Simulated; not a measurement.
Entries from a set of simulations; values are calculated unless marked as measured.

### Stack of 2H-NbS2 under blue phosphorene, shifted by a third of the diagonal in a perpendicular field

The cell holds 5 atoms: 2 S, 1 Nb and 2 P. Its edges and angles: a = 3.291 Å, b = 3.291 Å, c = 25.082 Å, α = 90.0°, β = 90.0°, γ = 120.0°. Regions: layer 1: 2H-NbS2, 3 atoms (2 S and 1 Nb); layer 2: blue phosphorene, 2 atoms (2 P). Vacuum lies along c.

| Quantity | Value |
| --- | --- |
| method | plane-wave DFT, PBE-D3(BJ), built-in PAW (and 2 further levels or steps) |
| program | unnamed code |
| settings of one run | cutoff 420 eV, 18×18×1 k-mesh, smearing width 0.02585 eV, 2 layers, PAW set soft 2 |
| cost | 10 runs, 4.4 min in all on 4 threads of Arm Neoverse V1, shared host (the runs of this entry) |
| notes | The program’s warnings: xc potential rough in thin density. There is no gap over 0.03 eV, with or without the field. The first relaxation ran with spin and lost its moment, and the later runs have none; other magnetic states were not tried. Spin-orbit coupling is left out. |
| gap without field | none |
| work function, upper face | 5.59 eV |
| step between the vacuum levels | -0.602 eV |
| equivalent conductor thickness, atoms held | 9.31 Å |
| equivalent conductor thickness, atoms relaxed | 9.37 Å |

The induced dipole equals that of a perfect conductor 9.31 Å thick, while the outer atoms lie 7.08 Å apart. The two faces differ: the vacuum level above lies 0.60 eV lower than the one below.

[Hosts, paths, dates, database ids (printed as entryN), source tags and the programs' standing remarks are cut or masked in the printed files.]

[Maps of the electrostatic potential energy from the program leave out the sawtooth potential of an applied field or a dipole correction, so their vacuum need not be flat; planar profiles and work functions include it.]
